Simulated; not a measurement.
**(PbS)3(AgBr)1 [001] superlattice, started as rocksalt type: phonon inputs changed**

Wanted: the effect of changed and faulty phonon settings on (PbS)3(AgBr)1 [001] superlattice, started as rocksalt type.

Main program and level: unnamed code; DFT PBEsol, scalar-relativistic, plane waves, PAW.

The structure was built from a prototype and need not be the compound's stable phase.

## (1) Starting point

It takes space group P4/mmm (No. 123, tetragonal). The conventional cell has a = 4.156 Å, b = 4.156 Å, c = 11.618 Å, α = 90.00°, β = 90.00°, γ = 90.00°. Nearest to Ag lie 2 S at 2.74 Å and 4 Br at 2.94 Å. Br has 4 Ag at 2.94 Å and 2 Pb at 2.95 Å nearest. Nearest to Pb lie 5 S at 2.86 to 2.95 Å and 1 Br at 2.95 Å. Nearest to Pb lie 6 S at 2.94 to 3.07 Å. S has 1 Ag at 2.74 Å and 5 Pb at 2.95 to 3.07 Å nearest. S has 6 Pb at 2.86 to 2.94 Å nearest. Farther neighbours and most contacts between anions are not listed.

## (2) Zone-centre response

The cell comes from relaxations at this level that are not shown. The zone centre is the only wavevector solved here; it holds the modes that light can see, as far as symmetry allows. No field response is asked, and the gap on the mesh is small against the smearing.

input.yaml reads:

```yaml
crystal:
  lattice:
    - [2.9387984406, 2.9387984406, 0.0]
    - [-2.9387984406, 2.9387984406, 0.0]
    - [0.0, 0.0, 11.6179610849]
  atoms:
    - { symbol: Ag, position: [0.5, 0.5, 0.75] }
    - { symbol: Br, position: [0.0, 0.0, 0.75] }
    - { symbol: Pb, position: [0.0, 0.0, 0.0036972839] }
    - { symbol: Pb, position: [0.5, 0.5, 0.25] }
    - { symbol: Pb, position: [0.0, 0.0, 0.4963027161] }
    - { symbol: S, position: [0.5, 0.5, -0.0141854873] }
    - { symbol: S, position: [0.0, 0.0, 0.25] }
    - { symbol: S, position: [0.5, 0.5, 0.5141854873] }
kpoints:
  mp_grid: { grid: [8, 8, 4] }
hamiltonian:
  xc: pbesol
scf:
  occupations: { method: gaussian, width: 0.1 }
output:
  eigenvalues: true
phonons:
  method: dfpt
```

Started as:

```
$ dft run input.yaml --threads 8 --pin off --max-ram 14336MiB --backend cpu --events-out ev --progress --plain --runs-dir out
```

Numbers of over 12 decimals in the logs are rounded to 6 here.

Log:

```text
zone centre: on kpoints.mp_grid the ground state, and the responses unless they are solved on pairs of k-points, stand on 63 of the mesh's 256 k-points, reduced under 4 symmetry operations, with k and −k counted as one. Each operation leaves every solved displacement unchanged or reverses it
Engine: dft, aarch64-unknown-linux-gnu
Pseudopotentials: kind: paw
Pseudopotential: Ag, paw, valence charge 19, recommended cutoff 420 eV (normal), Ag.paw
Pseudopotential: Br, paw, valence charge 7, recommended cutoff 420 eV (normal), Br.paw
Pseudopotential: Pb, paw, valence charge 14, recommended cutoff 420 eV (normal), Pb.paw
Pseudopotential: S, paw, valence charge 6, recommended cutoff 420 eV (normal), S.paw
Functional definition: PBEsol
  exchange = pbesol_x
  correlation = pbesol_c
Crystal: 8 atoms, lattice volume = 200.678 Å³
Basis set: ecut = 420 eV, 3919 PW (Γ), exchange–correlation on 60×60×160 points (8 copies of the dense FFT grid, shifted against one another)
Bands: 52, of which v1, the nominal top of the filled ones, is band 43 counted from 1 (42 counted from 0)
Symmetry: 16 space group operations
k-points: 63 of 256 (irreducible under 4 space group operations, time reversal used)
Non-local potential: Ag, projectors of the file, l = 0: 3, l = 1: 2, l = 2: 2, l = 3: 1
Non-local potential: Br, projectors of the file, l = 0: 2, l = 1: 2, l = 2: 2
Non-local potential: Pb, projectors of the file, l = 0: 2, l = 1: 2, l = 2: 2, l = 3: 2
Non-local potential: S, projectors of the file, l = 0: 2, l = 1: 2, l = 2: 2
PAW form: soft (Blöchl's): semilocal exchange-correlation on the pseudo side does not see the compensation charge
PAW frozen core: Ag, regenerated for the run's functional, and the local potential with it (the file was generated under x = pbe(κ = 0.804, μ = 0.219515), c = pbe(β = 0.066725))
PAW frozen core: Br, regenerated for the run's functional, and the local potential with it (the file was generated under x = pbe(κ = 0.804, μ = 0.219515), c = pbe(β = 0.066725))
PAW frozen core: Pb, regenerated for the run's functional, and the local potential with it (the file was generated under x = pbe(κ = 0.804, μ = 0.219515), c = pbe(β = 0.066725))
PAW frozen core: S, regenerated for the run's functional, and the local potential with it (the file was generated under x = pbe(κ = 0.804, μ = 0.219515), c = pbe(β = 0.066725))
PAW one-centre angular grid: Ag, 590 points (default); XC on 64 Gauss nodes
PAW one-centre angular grid: Br, 110 points (default); XC on 64 Gauss nodes
PAW one-centre angular grid: Pb, 590 points (default); XC on 64 Gauss nodes
PAW one-centre angular grid: S, 110 points (default); XC on 64 Gauss nodes
Initial density: superposition of atomic densities (neutral atoms: chi_scale 0, normalization atom), corrected by the library's trained network
Initial wavefunctions: pseudopotential atomic-orbital guess
Functional: x = pbesol(κ = 0.804, μ = 0.123457), c = pbesol(β = 0.046)
SCF iter   1: F=—  HF=-48181.885129 eV  |F-HF|=—  |Δ(HF+E_count)|=         —  Δρ=4.73e-3  dr2=8.13e-2  ethr=1.77e-3  ⟨swp⟩=9.0  Hψ=14533  notcnv=0  defer=1
preconditioner: auto → Kerker (q_TF=auto, 2.369 Å⁻¹)  [metal: Δε(μ)=0.011 eV  Ē_g=12.793 eV  σ=0.100 eV  W_gap=0.06  n_scr=48 (ndim 8)  ℏωp=23.2 eV  f_vac=0.003  D(μ)=0.18/eV (n_scr^D=0)]
SCF iter   2: F=—  HF=-48181.870910 eV  |F-HF|=—  |Δ(HF+E_count)|=   1.42e-2  Δρ=1.99e-3  dr2=1.86e-2  ethr=9.45e-5  ⟨swp⟩=2.2  Hψ=5049  notcnv=0  defer=1
SCF iter   3: F=—  HF=-48181.866859 eV  |F-HF|=—  |Δ(HF+E_count)|=   4.05e-3  Δρ=5.98e-4  dr2=3.67e-3  ethr=2.16e-5  ⟨swp⟩=2.0  Hψ=4200  notcnv=0  defer=1
SCF iter   4: F=—  HF=-48181.866400 eV  |F-HF|=—  |Δ(HF+E_count)|=   4.59e-4  Δρ=2.94e-4  dr2=1.38e-3  ethr=4.27e-6  ⟨swp⟩=1.4  Hψ=3147  notcnv=0  defer=1
SCF iter   5: F=—  HF=-48181.866178 eV  |F-HF|=—  |Δ(HF+E_count)|=   2.22e-4  Δρ=1.48e-4  dr2=2.80e-4  ethr=1.60e-6  ⟨swp⟩=2.0  Hψ=4148  notcnv=0  defer=1
SCF iter   6: F=—  HF=-48181.866135 eV  |F-HF|=—  |Δ(HF+E_count)|=   4.29e-5  Δρ=5.58e-5  dr2=6.17e-5  ethr=3.25e-7  ⟨swp⟩=2.0  Hψ=4205  notcnv=0  defer=1
SCF iter   7: F=—  HF=-48181.866127 eV  |F-HF|=—  |Δ(HF+E_count)|=   8.01e-6  Δρ=2.61e-5  dr2=1.10e-5  ethr=7.18e-8  ⟨swp⟩=2.0  Hψ=3691  notcnv=0  defer=1
SCF iter   8: F=—  HF=-48181.866134 eV  |F-HF|=—  |Δ(HF+E_count)|=   6.99e-6  Δρ=1.13e-5  dr2=1.73e-6  ethr=1.28e-8  ⟨swp⟩=2.0  Hψ=3958  notcnv=0  defer=1
SCF iter   9: F=—  HF=-48181.866135 eV  |F-HF|=—  |Δ(HF+E_count)|=   9.06e-7  Δρ=5.55e-6  dr2=1.59e-7  ethr=2.02e-9  ⟨swp⟩=2.1  Hψ=4500  notcnv=0  defer=1
SCF iter  10: F=—  HF=-48181.866135 eV  |F-HF|=—  |Δ(HF+E_count)|=   1.69e-8  Δρ=2.07e-6  dr2=2.66e-8  ethr=1.85e-10  ⟨swp⟩=2.0  Hψ=4439  notcnv=0  defer=1
SCF iter  11: F=—  HF=-48181.866135 eV  |F-HF|=—  |Δ(HF+E_count)|=  4.80e-10  Δρ=1.07e-6  dr2=2.44e-9  ethr=3.09e-11  ⟨swp⟩=2.0  Hψ=4330  notcnv=0  defer=1
SCF iter  12: F=—  HF=-48181.866135 eV  |F-HF|=—  |Δ(HF+E_count)|=  4.37e-10  Δρ=4.86e-7  dr2=5.68e-10  ethr=2.83e-12  ⟨swp⟩=2.0  Hψ=5739  notcnv=0  defer=1
SCF iter  13: F=—  HF=-48181.866135 eV  |F-HF|=—  |Δ(HF+E_count)|=  2.91e-11  Δρ=1.09e-7  dr2=2.01e-11  ethr=1.00e-12  ⟨swp⟩=2.0  Hψ=5721  notcnv=0  defer=1
SCF iter  14: F=-48181.866135 eV  HF=-48181.866135 eV  |F-HF|=7.28e-12  |Δ(HF+E_count)|=  2.18e-11  Δρ=3.14e-8  dr2=2.65e-12  ethr=1.00e-12  ⟨swp⟩=11.5  Hψ=17763  notcnv=0
SCF 1 converged in 14 iterations: F = -48181.866135 eV  dr2 = 2.65e-12
  greatest PAW one-centre occupation: 1.001 electrons in one spin orbital (limit 2), on the Ag atom at site 0 (counted from 0), in its partial waves of l = 0
DFPT response loops at Γ: preconditioner auto → Kerker (q_TF=auto, 2.369 Å⁻¹) (partly filled bands, converged f_vac=0.001); β = 1.00, the filter's whole step (`scf.mixing.beta` (0.50) is not read by the response loops under this deck's `scf.mixing.preconditioner`; to damp them name `kerker` or `kerker_dos`, under which they read `scf.mixing.beta`, and type it under 1.00, their step now; both keys bind the ground state too); Broyden in place of MSR1
SCF converged after 14 iterations
Free energy (F): -48181.866135 eV
Harris-Foulkes:  -48181.866135 eV  (|F-HF|=7.28e-12)
Internal energy: -48181.865253 eV  (E = F + TS)
E sigma→0 (E₀):  -48181.865694 eV
Entropy (-TS):   -0.000882 eV (-0.110 meV/atom)
Fermi energy:    8.936877 eV
--- Per-component energies (eV) ---
  E_band       = -523.691606
  E_kinetic    = 1841.969578
  E_local      = -7313.466829  (includes V_loc(G=0)·N_el)
  E_nonlocal   = 1299.019237
  E_hartree    = 3041.144683
  E_xc         = -1390.314075
  E_vxc        = -997.507218  (∫ρ·V_xc dr)
  E_paw        = -38552.723170  (= ΣΔE_a)
  E_vpaw       = -1435.996254  (= ΣTr[D̂ρ^β])
  E_aug_tail   = 0.000442  (compensation charges beyond the density's cutoff)
  E_ewald      = -7108.282326
  E_core_change = 0.787207  (= ΣΔE_core)
  E_smearing   = -0.000882  (= −TS)
  E_closure    = 0.000000  (closes the sum)
  Σ components = -48181.866135   (vs F -48181.866135, Δ=0.00e0)
--- Band table (eV; the first three rows and the last of 63) ---
  k-point 0: bands = [... 39 lower, 6.3866, 6.3866, 6.5047, 6.7344, 10.0510, 11.4433, 11.5737, 12.4390, ... 5 higher]
  k-point 1: bands = [... 39 lower, 6.4127, 6.4127, 6.6386, 6.9281, 10.0362, 11.1540, 12.4467, 12.4624, ... 5 higher]
  k-point 2: bands = [... 39 lower, 6.4335, 6.4335, 6.7073, 7.1676, 9.6905, 12.1725, 12.3379, 12.4549, ... 5 higher]
  k-point 62: bands = [... 39 lower, 5.6251, 5.8967, 6.4214, 6.8091, 9.9645, 12.2706, 12.2706, 12.5305, ... 5 higher]
--- Phonons (Γ-DFPT): 12 representative perturbations + reference, on 63 of 256 k-points (Σ response iterations 39) ---
  k mesh reduced under 4 symmetry operations, with k and −k counted as one. Each operation leaves every solved displacement unchanged or reverses it
  ASR residual: 9.295e-5 → 0.000e0 eV/Å²; symmetrization residual: 1.731e-5 eV/Å²
  ASR residual per site (eV/Å²): 4.17e-5 9.29e-5 1.41e-5 6.55e-5 1.41e-5 2.14e-5 5.54e-5 2.14e-5
  Γ frequencies (cm⁻¹): 0.00 0.00 0.00 25.53 25.53 27.20 27.20 28.65 39.12 39.12 61.63 61.63 61.65 85.84 92.00 92.00 92.42 97.85 97.85 103.93 103.93 131.79 158.91 214.34
  non-analytic LO–TO correction: not included (Born effective charges unavailable; polar crystals: no LO–TO splitting at Γ)
```

The job ended after 1.9 min (8 threads of Arm Neoverse V2, shared host; peak memory 2.6 GiB).

The column dr2 measures how far the density is from self-consistency, as an energy; F and HF (Harris–Foulkes) agree once it is small.

This step gave:

* volume per atom: 25.08 Å³
* gap on the k-mesh: 0.02805 eV
* sum-rule residual before enforcement: 9.29e-5 eV/Å²
* point group: 4/mmm
* highest optical mode at the zone centre (no LO-TO term): 214.3 cm⁻¹
* lowest optical zone-centre mode: 25.53 cm⁻¹

Without the LO-TO term. Patterns of degenerate modes are one choice out of their space. Modes at Γ, with each element's share of the kinetic energy:

| mode | frequency (cm⁻¹) | symmetry | Ag % | Br % | Pb % | S % |
| --- | --- | --- | --- | --- | --- | --- |
| 1 | 0.0 | acoustic | 12 | 9 | 69 | 11 |
| 2 | 0.0 | acoustic | 12 | 9 | 69 | 11 |
| 3 | 0.0 | acoustic | 12 | 9 | 69 | 11 |
| 4 | 25.5 | Eu | 43 | 33 | 24 | 1 |
| 5 | 25.5 | Eu | 43 | 33 | 24 | 1 |
| 6 | 27.2 | Eg | 0 | 0 | 96 | 4 |
| 7 | 27.2 | Eg | 0 | 0 | 96 | 4 |
| 8 | 28.6 | A2u | 52 | 11 | 32 | 6 |
| 9 | 39.1 | Eu | 2 | 0 | 92 | 6 |
| 10 | 39.1 | Eu | 2 | 0 | 92 | 6 |
| 11 | 61.6 | Eu | 37 | 31 | 4 | 28 |
| 12 | 61.6 | Eu | 37 | 31 | 4 | 28 |
| 13 | 61.6 | A2u | 33 | 0 | 57 | 10 |
| 14 | 85.8 | A1g | 0 | 0 | 89 | 11 |
| 15 | 92.0 | Eu | 6 | 26 | 5 | 62 |
| 16 | 92.0 | Eu | 6 | 26 | 5 | 62 |
| 17 | 92.4 | A2u | 1 | 1 | 24 | 74 |
| 18 | 97.8 | Eg | 0 | 0 | 4 | 96 |
| 19 | 97.8 | Eg | 0 | 0 | 4 | 96 |
| 20 | 103.9 | Eu | 0 | 2 | 6 | 92 |
| 21 | 103.9 | Eu | 0 | 2 | 6 | 92 |
| 22 | 131.8 | A2u | 2 | 66 | 17 | 15 |
| 23 | 158.9 | A1g | 0 | 0 | 11 | 89 |
| 24 | 214.3 | A2u | 0 | 14 | 2 | 85 |

Displacements in mode 5 (25.5 cm⁻¹), the largest set to 1:
```
Ag1  0.44  0.99  0.00
Br2  0.44  1.00  0.00
Pb3 -0.15 -0.34  0.00
Pb4 -0.10 -0.22  0.00
Pb5 -0.15 -0.34  0.00
S6   0.05  0.12  0.00
S7  -0.08 -0.17  0.00
S8   0.05  0.12  0.00
```

Displacements in mode 6 (27.2 cm⁻¹), the largest set to 1:
```
Ag1  0.00  0.00  0.00
Br2  0.00  0.00  0.00
Pb3 -1.00 -0.68  0.00
Pb4  0.00  0.00  0.00
Pb5  1.00  0.68  0.00
S6  -0.55 -0.37  0.00
S7   0.00  0.00  0.00
S8   0.55  0.37  0.00
```

Before it was imposed, the acoustic sum rule was missed by 9.3e-5 eV/Å². Small misses are needed for a sound result but don't prove that mesh and cutoff are converged. The lowest optical mode is real, 25.5 cm⁻¹.

## (3) Test: a supercell key

The change under test: a supercell key. Against the base run the input also has a cap on SCF iterations.

input.yaml, as its differences from that of step 2:

```diff
@@ -20,2 +20,3 @@
   occupations: { method: gaussian, width: 0.1 }
+  max_iter: 50
 output:
@@ -24 +25,2 @@
   method: dfpt
+  supercell: [2, 2, 2]
```

Log:

```text
Error: invalid value for `phonons.supercell`: set with method: dfpt — a finite-displacement knob: the key is read under method: fd alone, which displaces atoms in that supercell; dfpt displaces nothing. How far the force constants reach is set under fd by supercell's repeats or qmesh's divisions, and under dfpt by the divisions of qmesh, the mesh of wave vectors that it solves, the costly one; without qmesh dfpt forms no density of states and no thermodynamic sums. Remove supercell
```

The job ended after 0.02 s (8 threads; peak memory 0.03 GiB).

The input was rejected at the start.

The program's message: “Error: invalid value for `phonons.supercell`: set with method: dfpt — a finite-displacement knob: the key is read under method: fd alone, which displaces atoms in that supercell; dfpt displaces nothin …”

The fault put into the input: a supercell asked of linear response.

## (4) Test: SCF threshold 1e-07 eV

The change under test: SCF threshold 1e-07 eV. Left out, the threshold of a response run is 1e-10 eV or tighter, since second derivatives need a tighter ground state than energies do; the typed value is looser. Against the base run the input also has a 2×2×1 q mesh.

input.yaml, as its differences from that of step 3:

```diff
@@ -20,3 +20,3 @@
   occupations: { method: gaussian, width: 0.1 }
-  max_iter: 50
+  convergence: { dr2_threshold: 1.0e-07 }
 output:
@@ -25,2 +25,9 @@
   method: dfpt
-  supercell: [2, 2, 2]
+  qmesh: [2, 2, 1]
+  temperatures: { t_max: 1000, t_step: 50 }
+  qpath:
+    path:
+      - [[0.0, 0.0, 0.0], [0.0, 0.5, 0.0], [0.5, 0.5, 0.0], [0.0, 0.0, 0.0], [0.0, 0.0, 0.5], [0.0, 0.5, 0.5], [0.5, 0.5, 0.5], [0.0, 0.0, 0.5]]
+      - [[0.0, 0.5, 0.0], [0.0, 0.5, 0.5]]
+      - [[0.5, 0.5, 0.0], [0.5, 0.5, 0.5]]
+    npoints: 10
```

Log:

```text
[... 9 set-up lines as in the run before ...]
Crystal: 8 atoms, lattice volume = 200.678 Å³
Basis set: ecut = 420 eV, 3919 PW (Γ), exchange–correlation on 60×60×160 points (8 copies of the dense FFT grid, shifted against one another)
Bands: 52, of which v1, the nominal top of the filled ones, is band 43 counted from 1 (42 counted from 0)
[... 1 set-up line as in the run before ...]
k-points: 45 of 256
[... 16 set-up lines as in the run before ...]
SCF iter   1: F=—  HF=-48181.885117 eV  |F-HF|=—  |Δ(HF+E_count)|=         —  Δρ=4.73e-3  dr2=8.14e-2  ethr=1.77e-3  ⟨swp⟩=8.8  Hψ=10291  notcnv=0  defer=1
preconditioner: auto → Kerker (q_TF=auto, 2.369 Å⁻¹)  [metal: Δε(μ)=0.011 eV  Ē_g=12.793 eV  σ=0.100 eV  W_gap=0.06  n_scr=48 (ndim 8)  ℏωp=23.2 eV  f_vac=0.003  D(μ)=0.18/eV (n_scr^D=0)]
SCF iter   2: F=—  HF=-48181.870890 eV  |F-HF|=—  |Δ(HF+E_count)|=   1.42e-2  Δρ=1.99e-3  dr2=1.86e-2  ethr=9.47e-5  ⟨swp⟩=2.2  Hψ=3591  notcnv=0  defer=1
SCF iter   3: F=—  HF=-48181.866855 eV  |F-HF|=—  |Δ(HF+E_count)|=   4.03e-3  Δρ=5.97e-4  dr2=3.66e-3  ethr=2.16e-5  ⟨swp⟩=2.0  Hψ=3002  notcnv=0  defer=1
SCF iter   4: F=—  HF=-48181.866402 eV  |F-HF|=—  |Δ(HF+E_count)|=   4.53e-4  Δρ=2.92e-4  dr2=1.37e-3  ethr=4.26e-6  ⟨swp⟩=1.4  Hψ=2280  notcnv=0  defer=1
SCF iter   5: F=—  HF=-48181.866180 eV  |F-HF|=—  |Δ(HF+E_count)|=   2.22e-4  Δρ=1.48e-4  dr2=2.78e-4  ethr=1.59e-6  ⟨swp⟩=2.0  Hψ=2965  notcnv=0  defer=1
SCF iter   6: F=—  HF=-48181.866139 eV  |F-HF|=—  |Δ(HF+E_count)|=   4.14e-5  Δρ=5.59e-5  dr2=6.17e-5  ethr=3.24e-7  ⟨swp⟩=2.0  Hψ=3031  notcnv=0  defer=1
SCF iter   7: F=—  HF=-48181.866136 eV  |F-HF|=—  |Δ(HF+E_count)|=   2.95e-6  Δρ=2.62e-5  dr2=1.09e-5  ethr=7.17e-8  ⟨swp⟩=2.0  Hψ=2683  notcnv=0  defer=1
SCF iter   8: F=—  HF=-48181.866135 eV  |F-HF|=—  |Δ(HF+E_count)|=   4.25e-7  Δρ=1.12e-5  dr2=1.77e-6  ethr=1.27e-8  ⟨swp⟩=2.0  Hψ=2859  notcnv=0  defer=1
SCF iter   9: F=—  HF=-48181.866135 eV  |F-HF|=—  |Δ(HF+E_count)|=   3.11e-7  Δρ=5.60e-6  dr2=1.58e-7  ethr=2.06e-9  ⟨swp⟩=2.1  Hψ=3161  notcnv=0  defer=1
SCF iter  10: F=-48181.866135 eV  HF=-48181.866135 eV  |F-HF|=1.40e-8  |Δ(HF+E_count)|=   1.64e-8  Δρ=2.14e-6  dr2=2.79e-8  ethr=1.16e-10  ⟨swp⟩=14.3  Hψ=17190  notcnv=0
SCF 1 converged in 10 iterations: F = -48181.866135 eV  dr2 = 2.79e-8
[...]
NSCF: frozen V_eff on 45 k-points
NSCF: frozen V_eff on 63 k-points
DFPT response loops at q = (0, 0, 0) (fractional): preconditioner auto → Kerker (q_TF=auto, 2.369 Å⁻¹) (partly filled bands, converged f_vac=0.001); β = 1.00, the filter's whole step (`scf.mixing.beta` (0.50) is not read by the response loops under this deck's `scf.mixing.preconditioner`; to damp them name `kerker` or `kerker_dos`, under which they read `scf.mixing.beta`, and type it under 1.00, their step now; both keys bind the ground state too); Broyden in place of MSR1
NSCF: frozen V_eff on 204 k-points
DFPT response loops at q = (0, -0.5, 0) (fractional): mixed as the last ones told, above
NSCF: frozen V_eff on 126 k-points
DFPT response loops at q = (-0.5, -0.5, 0) (fractional): mixed as the last ones told, above
```

The job ended after 5.4 min (8 threads; peak memory 3.1 GiB).

The run was cut off at the time limit after its SCF cycle had converged; no result of it is taken.

The program's message: “Warning: RAYON”

## (5) Outcome

| Property | Result |
| --- | --- |
| highest optical mode at the zone centre (no LO-TO term), base | 214 cm⁻¹ |
| lowest optical zone-centre mode, base | 25.5 cm⁻¹ |

With a supercell key the run was refused at the start: a supercell asked of linear response. With SCF threshold 1e-07 eV the run was stopped at its time limit after 326 s, which says nothing on the setting. With no gap, or one that is small against the smearing, the frequencies hang on the k mesh and the smearing, most of all near Kohn anomalies. A semilocal functional can close a gap that the real compound would have, so the metallic treatment may be an artefact of the level. Spin-orbit coupling is left out, which can matter for the heavy elements here. The starting cell was built on a prototype and not taken from a measurement, so the phase need not exist. These are harmonic frequencies at zero temperature: anharmonic shifts, linewidths and thermal expansion are left out.

[Logs are printed without paths, hosts, clocks, repeated set-up lines and the standing remarks that a program may print on its own settings, such as how far it seeks lower states.]

[Hosts, paths, dates, database ids (printed as entryN), source tags and the programs' standing remarks are cut or masked in the printed files.]
